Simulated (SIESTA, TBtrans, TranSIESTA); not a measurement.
## CN in line between two Fe chains (relaxed at zero bias, lead layers held): electron transport

Wanted: T(E) and the current-voltage curve of CN in line between two Fe chains (relaxed at zero bias, lead layers held). The current runs along the third cell vector; the first and last atoms are layers of the leads.

Method: PBE, numerical atomic orbitals (DZP), PseudoDojo norm-conserving files converted to PSML; Green functions with half-infinite leads, in the first sound run; inputs show where later runs differ, in SIESTA 5.4.2, TranSIESTA 5.4.2 and TBtrans 5.4.2.

## (1) The starting structure

The cell holds 14 atoms: 12 Fe, 1 C and 1 N. Its edges and angles: a = 9.000 Å, b = 9.000 Å, c = 29.426 Å, α = 90.0°, β = 90.0°, γ = 90.0°. Regions: left electrode layer, 4 atoms (4 Fe); scattering region, 6 atoms (4 Fe, 1 C and 1 N); right electrode layer, 4 atoms (4 Fe). Vacuum lies along a and b. The structure's axis is c.

## (2) Relaxation with the leads held

Contact distances set the coupling to the leads, so they are relaxed before any transport step; the lead layers are held so that they stay copies of the electrode cell.

Contents of RELAX.fdf:

```
SystemLabel RELAX
NumberOfAtoms 14
NumberOfSpecies 3
%block ChemicalSpeciesLabel
  1 26 Fe
  2 6 C
  3 7 N
%endblock ChemicalSpeciesLabel
LatticeConstant 1.0 Ang
%block LatticeVectors
  9.000000 0.000000 0.000000
  0.000000 9.000000 0.000000
  0.000000 0.000000 29.426300
%endblock LatticeVectors
AtomicCoordinatesFormat Ang
%block AtomicCoordinatesAndAtomicSpecies
  4.500000 4.500000 1.130000 1
  4.500000 4.500000 3.390000 1
  4.500000 4.500000 5.650000 1
  4.500000 4.500000 7.910000 1
  4.500000 4.500000 10.170000 1
  4.500000 4.500000 12.430000 1
  4.500000 4.500000 14.135200 2
  4.500000 4.500000 15.315200 3
  4.500000 4.500000 16.996300 1
  4.500000 4.500000 19.256300 1
  4.500000 4.500000 21.516300 1
  4.500000 4.500000 23.776300 1
  4.500000 4.500000 26.036300 1
  4.500000 4.500000 28.296300 1
%endblock AtomicCoordinatesAndAtomicSpecies
%block DM.InitSpin
  1 3.00
  2 3.00
  3 3.00
  4 3.00
  5 3.00
  6 3.00
  9 3.00
  10 3.00
  11 3.00
  12 3.00
  13 3.00
  14 3.00
%endblock DM.InitSpin
XC.Functional GGA
XC.Authors PBE
PAO.BasisSize DZP
PAO.EnergyShift 0.01 Ry
PAO.SplitNorm 0.15
Mesh.Cutoff 300 Ry
ElectronicTemperature 800 K
Spin polarized
MaxSCFIterations 100
SCF.MustConverge false
SCF.DM.Tolerance 0.0002
SCF.H.Tolerance 0.002 eV
SCF.Mixer.Method Pulay
SCF.Mixer.Weight 0.05
SCF.Mixer.History 10
WriteMullikenPop 1
%block kgrid.MonkhorstPack
  1 0 0 0.0
  0 1 0 0.0
  0 0 4 0.0
%endblock kgrid.MonkhorstPack
MD.TypeOfRun Broyden
MD.Steps 40
MD.MaxForceTol 0.05 eV/Ang
MD.MaxDispl 0.15 Ang
Geometry.Must.Converge false
WriteForces true
WriteMDXmol true
%block Geometry.Constraints
  atom [1 -- 4]
  atom [11 -- 14]
%endblock Geometry.Constraints
```

Launch:

```
> OMP_NUM_THREADS=1 mpirun -n 4 siesta RELAX.fdf > relax.out
```

Log:

```text
[set-up: chosen lines alone; mixer, timer, moment and ruler lines and repeats of a warning are left out throughout]
                           *  WELCOME TO SIESTA  *
reinit: Reading from file RELAX.fdf
reinit: System Label: RELAX
Semicore shell(s) with  8 electrons included in the valence for Fe
%block PAO.Basis                 # Define Basis set
# WARNING: This information might be incomplete!
Fe                    5                    # Species label, number of l-shells
 n=3   0   1                         # n, l, Nzeta
   2.379
   1.000
 n=4   0   2                         # n, l, Nzeta
   6.575      4.796
   1.000      1.000
 n=3   1   1                         # n, l, Nzeta
   2.635
   1.000
 n=4   1   1                         # n, l, Nzeta
   6.575
   1.000
 n=3   2   2                         # n, l, Nzeta
   4.098      2.575
   1.000      1.000
C                     2                    # Species label, number of l-shells
 n=2   0   2                         # n, l, Nzeta
   4.484      3.048
   1.000      1.000
 n=2   1   2 P   1                   # n, l, Nzeta, Polarization, NzetaPol
   5.436      3.692
   1.000      1.000
N                     2                    # Species label, number of l-shells
 n=2   0   2                         # n, l, Nzeta
   3.944      2.617
   1.000      1.000
 n=2   1   2 P   1                   # n, l, Nzeta, Polarization, NzetaPol
   4.781      3.167
   1.000      1.000
%endblock PAO.Basis
siesta: System type = chain
initatomlists: Number of atoms, orbitals, and projectors:     14   254   232
redata: Spin configuration                          = collinear
redata: Mesh Cutoff                                 =   300.0000 Ry
redata: Max. number of SCF Iter                     =      100
Total number of electrons:   201.000000
siesta: k-grid: Number of k-points = 3
  [ 1 -- 4 ]
  [ 11 -- 14 ]
                        Begin Broyden opt. move =      0
Attempting to read DM from file... Failed...
InitMesh: MESH = 96 x 96 x 320 = 2949120
InitMesh: Mesh cutoff (required, used) =   300.000   314.456 Ry
[...]
iscf     Eharris(eV)        E_KS(eV)     FreeEng(eV)     dDmax    Ef(eV) dHmax(eV)
   scf:    1   -41176.508483   -41260.383594   -41260.618217  0.764249 -1.876419 24.572710
   scf:    2   -41302.927557   -41285.842597   -41286.027711  0.272534 -2.171914 15.575779
   scf:    3   -41302.146676   -41298.791498   -41298.962611  0.157423 -2.467596 11.925396
   scf:    4   -41312.180634   -41308.191211   -41308.365160  0.256208 -2.877557  3.538385
   scf:    5   -41309.181674   -41308.890499   -41309.084759  0.068100 -3.046102  1.941519
   scf:    6   -41309.270678   -41309.132268   -41309.361300  0.029931 -3.114694  1.527375
   scf:    7   -41309.413020   -41309.299126   -41309.547500  0.018404 -3.108961  1.353454
   scf:    8   -41309.450125   -41309.384195   -41309.637957  0.011485 -3.083016  0.785699
   scf:    9   -41309.489336   -41309.446680   -41309.714799  0.015648 -3.046612  0.680831
   scf:   10   -41309.491359   -41309.469929   -41309.745199  0.009010 -3.037613  0.512185
   scf:   11   -41309.526191   -41309.510737   -41309.844149  0.045567 -2.951329  0.500369
   scf:   12   -41309.521620   -41309.518522   -41309.850374  0.007013 -2.951094  0.117419
[... 207 or more further cycles, with the geometry moves between them ...]
   scf:    6   -41310.219880   -41310.219983   -41310.499628  0.001048 -2.955984  0.011041
   scf:    7   -41310.220005   -41310.219996   -41310.499637  0.000256 -2.955850  0.009463
   scf:    8   -41310.220078   -41310.220037   -41310.499648  0.000307 -2.955646  0.007353
   scf:    9   -41310.220172   -41310.220105   -41310.499661  0.000482 -2.955411  0.004816
   scf:   10   -41310.220141   -41310.220123   -41310.499667  0.000350 -2.955369  0.004274
   scf:   11   -41310.220187   -41310.220154   -41310.499678  0.000713 -2.955315  0.002928
   scf:   12   -41310.220168   -41310.220161   -41310.499680  0.000162 -2.955311  0.002304
   scf:   13   -41310.220223   -41310.220192   -41310.499683  0.000333 -2.955279  0.001862
   scf:   14   -41310.220363   -41310.220276   -41310.499691  0.000989 -2.955209  0.001422
   scf:   15   -41310.220310   -41310.220293   -41310.499692  0.000260 -2.955189  0.001198
   scf:   16   -41310.220360   -41310.220326   -41310.499694  0.000681 -2.955147  0.000663
   scf:   17   -41310.220342   -41310.220334   -41310.499695  0.000197 -2.955135  0.000642
SCF Convergence by DM+H criterion
max |DM_out - DM_in|         :     0.0001968231
max |H_out - H_in|      (eV) :     0.0006421191
SCF cycle converged after 17 iterations
[...]
siesta: E_KS(eV) =           -41310.2203
[...]
Max    0.037217    constrained
[...]
outcoor: Relaxed atomic coordinates (Ang):
[...]
siesta: Final energy (eV):
siesta:  Band Struct. =   -6845.637402
siesta:       Kinetic =   19272.006632
siesta:       Hartree =   34428.992891
siesta:         Edftu =       0.000000
siesta:       Eso     =       0.000000
siesta:    Ext. field =       0.000000
siesta:         Exch. =   -5635.280946
siesta:         Corr. =    -306.564316
siesta:     Bulk bias =       0.000000
siesta:   Exch.-corr. =   -5941.845262
siesta:  Ion-electron =  -89003.121402
siesta:       Ion-ion =     -66.253193
siesta:       Ekinion =       0.000000
siesta: D3 dispersion =       0.000000
siesta:         Total =  -41310.220334
siesta:         Fermi =      -2.955135
siesta: Atomic forces (eV/Ang):
siesta:      1    0.000000    0.000000   -0.002659
siesta:      2   -0.000000   -0.000000    0.155043
siesta:      3   -0.000000   -0.000000   -0.603972
siesta:      4    0.000000    0.000000   -0.270440
siesta:      5    0.000001   -0.000000   -0.037217
siesta:      6   -0.000000    0.000000    0.027974
siesta:      7   -0.000000   -0.000000   -0.004275
siesta:      8    0.000000   -0.000000   -0.008766
siesta:      9   -0.000001   -0.000000   -0.032785
siesta:     10    0.000000    0.000000    0.002910
siesta:     11   -0.000000   -0.000000    0.567791
siesta:     12    0.000000    0.000000    0.391928
siesta:     13   -0.000000   -0.000000   -0.260013
siesta:     14   -0.000000   -0.000000    0.080021
siesta: ----------------------------------------
siesta:    Tot   -0.000000    0.000000    0.005540
[...]
WARNING: BASIS_ENTHALPY and BASIS_HARRIS_ENTHALPY files are deprecated. They will be removed in future releases.
[...]
Mulliken Atomic Populations:
Atom #   charge [q] valence [e]      Sz [e]  Species
     1     0.007748   15.992252    3.419894  Fe
     2    -0.018599   16.018599    3.413110  Fe
     3     0.035389   15.964611    3.451690  Fe
     4    -0.002460   16.002460    3.358866  Fe
     5    -0.012027   16.012027    3.358590  Fe
     6     0.106534   15.893466    3.334608  Fe
     7    -0.443623    4.443623   -0.073467  C
     8     0.098834    4.901166   -0.026483  N
     9     0.226317   15.773683    3.382424  Fe
    10    -0.021885   16.021885    3.379086  Fe
    11     0.012315   15.987685    3.403399  Fe
    12     0.013184   15.986816    3.436250  Fe
    13    -0.006238   16.006238    3.421825  Fe
    14     0.004513   15.995487    3.419911  Fe
-------------------------------------------
 Total    -0.000000               40.679704
[...]
Job completed
Job completed
```

It took 3.7 min on 4 MPI ranks of Intel Xeon Platinum 8488C (Sapphire Rapids), shared host; peak memory 1.3 GiB.

The steps of the relaxation:

```csv
step,energy less that of the first step (eV)
1,0.0000
2,-0.3660
3,-0.4417
4,-0.5870
5,-0.6135
6,-0.6375
7,-0.6408
8,-0.6195
9,-0.6396
10,-0.6419
```

The atoms that moved most (Å):

```csv
atom,dx,dy,dz,length
Fe9,0.000,0.000,0.181,0.181
Fe6,0.000,0.000,-0.166,0.166
Fe5,0.000,0.000,-0.127,0.127
Fe10,0.000,0.000,0.070,0.070
C7,0.000,0.000,-0.017,0.017
N8,0.000,0.000,0.012,0.012
```

The relaxed structure:

```xyz
14
Lattice="9.0000 0.0000 0.0000 0.0000 9.0000 0.0000 0.0000 0.0000 29.4263" Properties=species:S:1:pos:R:3
Fe    4.5000    4.5000    1.1300
Fe    4.5000    4.5000    3.3900
Fe    4.5000    4.5000    5.6500
Fe    4.5000    4.5000    7.9100
Fe    4.5000    4.5000   10.0427
Fe    4.5000    4.5000   12.2636
C     4.5000    4.5000   14.1183
N     4.5000    4.5000   15.3269
Fe    4.5000    4.5000   17.1774
Fe    4.5000    4.5000   19.3259
Fe    4.5000    4.5000   21.5163
Fe    4.5000    4.5000   23.7763
Fe    4.5000    4.5000   26.0363
Fe    4.5000    4.5000   28.2963
```

Numbers from this step:

* free energy: -41310.4997 eV
* Fermi energy: -2.955 eV
* orbitals: 254
* largest force component on a free atom: 0.03722 eV/Å
* geometry steps: 11

Mulliken moment by atom:

```csv
atom,Mulliken moment (μB)
Fe1,3.42
Fe2,3.41
Fe3,3.45
Fe4,3.36
Fe5,3.36
Fe6,3.33
C7,-0.07
N8,-0.03
Fe9,3.38
Fe10,3.38
Fe11,3.40
Fe12,3.44
Fe13,3.42
Fe14,3.42
```

The path lists 10 of the run's 11 geometries; the energy of the last one is missing from the table. From the first geometry to the last the energy changes by -0.643 eV.

## (3) Bulk run of the lead

This step: PBE, numerical atomic orbitals (DZP), PseudoDojo norm-conserving files converted to PSML; periodic bulk run (SIESTA 5.4.2).

System of this step: principal layer of the lead. The cell holds 4 atoms: 4 Fe. Cell: a = 9.000 Å, b = 9.000 Å, c = 9.040 Å, α = 90.0°, β = 90.0°, γ = 90.0°. Vacuum lies along a and b. The structure's axis is c.

First the electrode alone: a periodic run of one principal layer, saved for the self-energies. Its Fermi level is the reference for all that follows.

Contents of ELEC.fdf:

```
SystemLabel ELEC
NumberOfAtoms 4
NumberOfSpecies 3
%block ChemicalSpeciesLabel
  1 26 Fe
  2 6 C
  3 7 N
%endblock ChemicalSpeciesLabel
LatticeConstant 1.0 Ang
%block LatticeVectors
  9.000000 0.000000 0.000000
  0.000000 9.000000 0.000000
  0.000000 0.000000 9.040000
%endblock LatticeVectors
AtomicCoordinatesFormat Ang
%block AtomicCoordinatesAndAtomicSpecies
  4.500000 4.500000 1.130000 1
  4.500000 4.500000 3.390000 1
  4.500000 4.500000 5.650000 1
  4.500000 4.500000 7.910000 1
%endblock AtomicCoordinatesAndAtomicSpecies
%block DM.InitSpin
  1 3.00
  2 3.00
  3 3.00
  4 3.00
%endblock DM.InitSpin
XC.Functional GGA
XC.Authors PBE
PAO.BasisSize DZP
PAO.EnergyShift 0.01 Ry
PAO.SplitNorm 0.15
Mesh.Cutoff 300 Ry
ElectronicTemperature 300 K
Spin polarized
MaxSCFIterations 200
SCF.MustConverge true
SCF.DM.Tolerance 0.0001
SCF.H.Tolerance 0.001 eV
SCF.Mixer.Method Pulay
SCF.Mixer.Weight 0.05
SCF.Mixer.History 10
WriteMullikenPop 1
%block kgrid.MonkhorstPack
  1 0 0 0.0
  0 1 0 0.0
  0 0 34 0.0
%endblock kgrid.MonkhorstPack
Diag.ParallelOverK true
TS.HS.Save true
TS.DE.Save true
```

Launch:

```
> OMP_NUM_THREADS=1 mpirun -n 4 siesta ELEC.fdf > main.lead.out
```

Log:

```text
[set-up: chosen lines alone; mixer, timer, moment and ruler lines and repeats of a warning are left out throughout]
                           *  WELCOME TO SIESTA  *
reinit: Reading from file ELEC.fdf
reinit: System Label: ELEC
Semicore shell(s) with  8 electrons included in the valence for Fe
%block PAO.Basis                 # Define Basis set
# WARNING: This information might be incomplete!
Fe                    5                    # Species label, number of l-shells
 n=3   0   1                         # n, l, Nzeta
   2.379
   1.000
 n=4   0   2                         # n, l, Nzeta
   6.575      4.796
   1.000      1.000
 n=3   1   1                         # n, l, Nzeta
   2.635
   1.000
 n=4   1   1                         # n, l, Nzeta
   6.575
   1.000
 n=3   2   2                         # n, l, Nzeta
   4.098      2.575
   1.000      1.000
C                     2                    # Species label, number of l-shells
 n=2   0   2                         # n, l, Nzeta
   4.484      3.048
   1.000      1.000
 n=2   1   2 P   1                   # n, l, Nzeta, Polarization, NzetaPol
   5.436      3.692
   1.000      1.000
N                     2                    # Species label, number of l-shells
 n=2   0   2                         # n, l, Nzeta
   3.944      2.617
   1.000      1.000
 n=2   1   2 P   1                   # n, l, Nzeta, Polarization, NzetaPol
   4.781      3.167
   1.000      1.000
%endblock PAO.Basis
siesta: System type = chain
initatomlists: Number of atoms, orbitals, and projectors:      4    76    72
redata: Spin configuration                          = collinear
redata: Mesh Cutoff                                 =   300.0000 Ry
redata: Max. number of SCF Iter                     =      200
Total number of electrons:    64.000000
siesta: k-grid: Number of k-points = 18
Attempting to read DM from file... Failed...
InitMesh: MESH = 96 x 96 x 96 = 884736
InitMesh: Mesh cutoff (required, used) =   300.000   311.679 Ry
[...]
iscf     Eharris(eV)        E_KS(eV)     FreeEng(eV)     dDmax    Ef(eV) dHmax(eV)
   scf:    1   -13612.523397   -13616.305784   -13616.315843  0.720343 -1.815378  9.768020
   scf:    2   -13619.830004   -13618.146251   -13618.155286  0.062327 -2.024985  7.901069
   scf:    3   -13622.608933   -13621.326824   -13621.335151  0.212803 -2.861040  1.472170
   scf:    4   -13618.617360   -13620.463773   -13620.488527  0.132366 -3.441608  4.224205
   scf:    5   -13621.651218   -13621.496449   -13621.504880  0.157663 -2.702054  0.610461
   scf:    6   -13621.499488   -13621.497973   -13621.506482  0.001815 -2.698699  0.586705
   scf:    7   -13621.519752   -13621.513777   -13621.522492  0.028271 -2.833326  0.173825
   scf:    8   -13621.501623   -13621.508402   -13621.517233  0.008535 -2.869491  0.357656
   scf:    9   -13621.517959   -13621.515255   -13621.523896  0.012334 -2.802046  0.023244
   scf:   10   -13621.515257   -13621.515277   -13621.523911  0.001027 -2.794637  0.013887
   scf:   11   -13621.515259   -13621.515275   -13621.523918  0.000860 -2.798413  0.006354
mix: Pulay -- inversion failed, > SVD [rank/size] 5 / 9
   scf:   12   -13621.515281   -13621.515278   -13621.523920  0.000264 -2.797432  0.000304
   scf:   13   -13621.515279   -13621.515279   -13621.523920  0.000005 -2.797426  0.000185
SCF Convergence by DM+H criterion
max |DM_out - DM_in|         :     0.0000046729
max |H_out - H_in|      (eV) :     0.0001848523
SCF cycle converged after 13 iterations
[...]
siesta: E_KS(eV) =           -13621.5153
[...]
Max    0.000000    constrained
[...]
siesta: Final energy (eV):
siesta:  Band Struct. =   -2236.552110
siesta:       Kinetic =    6326.011151
siesta:       Hartree =   11192.382805
siesta:         Edftu =       0.000000
siesta:       Eso     =       0.000000
siesta:    Ext. field =       0.000000
siesta:         Exch. =   -1835.432545
siesta:         Corr. =     -98.585078
siesta:     Bulk bias =       0.000000
siesta:   Exch.-corr. =   -1934.017623
siesta:  Ion-electron =  -29007.725481
siesta:       Ion-ion =    -198.166131
siesta:       Ekinion =       0.000000
siesta: D3 dispersion =       0.000000
siesta:         Total =  -13621.515279
siesta:         Fermi =      -2.797426
[...]
WARNING: BASIS_ENTHALPY and BASIS_HARRIS_ENTHALPY files are deprecated. They will be removed in future releases.
[...]
Mulliken Atomic Populations:
Atom #   charge [q] valence [e]      Sz [e]  Species
     1     0.000000   16.000000    3.389785  Fe
     2    -0.000000   16.000000    3.389785  Fe
     3     0.000000   16.000000    3.389785  Fe
     4    -0.000000   16.000000    3.389785  Fe
-------------------------------------------
 Total    -0.000000               13.559139
[...]
Job completed
Job completed
```

Run time: 5.5 s. Hardware: 4 MPI ranks; peak memory 0.85 GiB.

Numbers from this step:

```yaml
free_energy: -13621.5239 eV
fermi_energy: -2.797 eV
orbitals: 76
largest_coupling_past_the_next_principal_layer: 0 eV
```

Mulliken moment by atom:

```csv
atom,Mulliken moment (μB)
Fe1,3.39
Fe2,3.39
Fe3,3.39
Fe4,3.39
```

SIESTA lists orbital radii in bohr. The longest on the lead's atoms, 6.58 bohr, is 3.48 Å, so two such orbitals overlap up to 6.96 Å; the nearest atoms of layers two apart are 11.30 Å apart. The projectors of the pseudopotentials let the Hamiltonian reach a little farther than the overlap.

A principal layer may touch only the next one. The stored Hamiltonian has no element past the next layer.

[end of part 1 of 6]

[Logs are printed without paths, hosts, clocks, repeated set-up lines and the standing remarks that a program may print on its own settings, such as how far it seeks lower states.]

[Hosts, paths, dates, database ids (printed as entryN), source tags and the programs' standing remarks are cut or masked in the printed files.]

[The hand estimate by Mott's formula is printed only where it lies within 25 % of the full integral.]
